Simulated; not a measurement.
Consider SnI2 (1T monolayer).

The cell holds 3 atoms: 1 Sn and 2 I. Its edges and angles: a = 4.575 Å, b = 4.575 Å, c = 30.600 Å, α = 90.0°, β = 90.0°, γ = 120.0°. Vacuum lies along c.

```xyz
3
Lattice="4.5752 0.0000 0.0000 -2.2876 3.9622 0.0000 0.0000 0.0000 30.6000" Properties=species:S:1:pos:R:3
Sn    0.0000    0.0000   15.3000
I     0.0000    2.6415   17.1459
I     2.2876    1.3207   13.4541
```

The structure was relaxed with PBE. The runs that relaxed it are not among those shown. Spin-orbit coupling is left out unless a run names it. PAW set soft_2, made with PBE.

Gaps computed with an electronic-structure code without a self-energy: PBE 2.05 eV, PBE+SOC 1.89 eV, r2SCAN 2.36 eV and HSE06 2.70 eV.

Estimate the G0W0@PBE gap with 6×6×1 mesh, 1453 empty bands, screening to 110 eV, default PAW files.

About 3.42 eV: on its mesh the run moves the gap from 2.07 eV by +1.37 eV, and the mesh misses the edges by 0.03 eV. Among the scalar-relativistic levels given, HSE06 is nearest (−0.72 eV). Spin-orbit coupling is not in that value; its −0.16 eV at the PBE level would bring it to about 3.26 eV. Bands and cutoff are finite, so the gap is not at the basis limit. The miss can reach some tenths of an eV and take either sign; the mesh is an error of its own. The mesh in the plane is coarse for a sheet; gap and any exciton binding can still move on denser ones. The many-body steps are scalar-relativistic: spin-orbit coupling is not in them.

Measured cost of this study's runs, whether or not they are used above (SnI2, 3 atoms, k-mesh 6×6×1), all on 1 × NVIDIA H100 80GB HBM3 (shared by up to 6 runs) with 3 threads of AMD EPYC 7R13 (Zen 3), shared host:

| run | level | cutoff | empty bands | screening cutoff | frequencies | wall time |
| --- | --- | --- | --- | --- | --- | --- |
| SCF and bands | PBE | 420 eV | – | – | – | 7.3 s |
| G0W0 | PBE | 420 eV | 1453 | 110 eV | contour deformation | 2 min |
| SCF and bands | HSE06 | 420 eV | – | – | – | 37 s |
| SCF and bands | PBE, spin-orbit | 420 eV | – | – | – | 12 s |
| SCF and bands | r2SCAN | 500 eV | – | – | – | 14 s |

[Paths, hosts, dates, memory and timing lines, banners, echoed tables and standing remarks are left out of the program output.]

[Logs are printed without paths, hosts, clocks, repeated set-up lines and the standing remarks that a program may print on its own settings, such as how far it seeks lower states.]

[Runs of the session that timed out or met a known fault of the program may be left out.]

[Cells called generated may have been cut or substituted from an entry of the Crystallography Open Database or the Materials Project.]

[Hosts, paths, dates, database ids (printed as entryN), source tags and the programs' standing remarks are cut or masked in the printed files.]
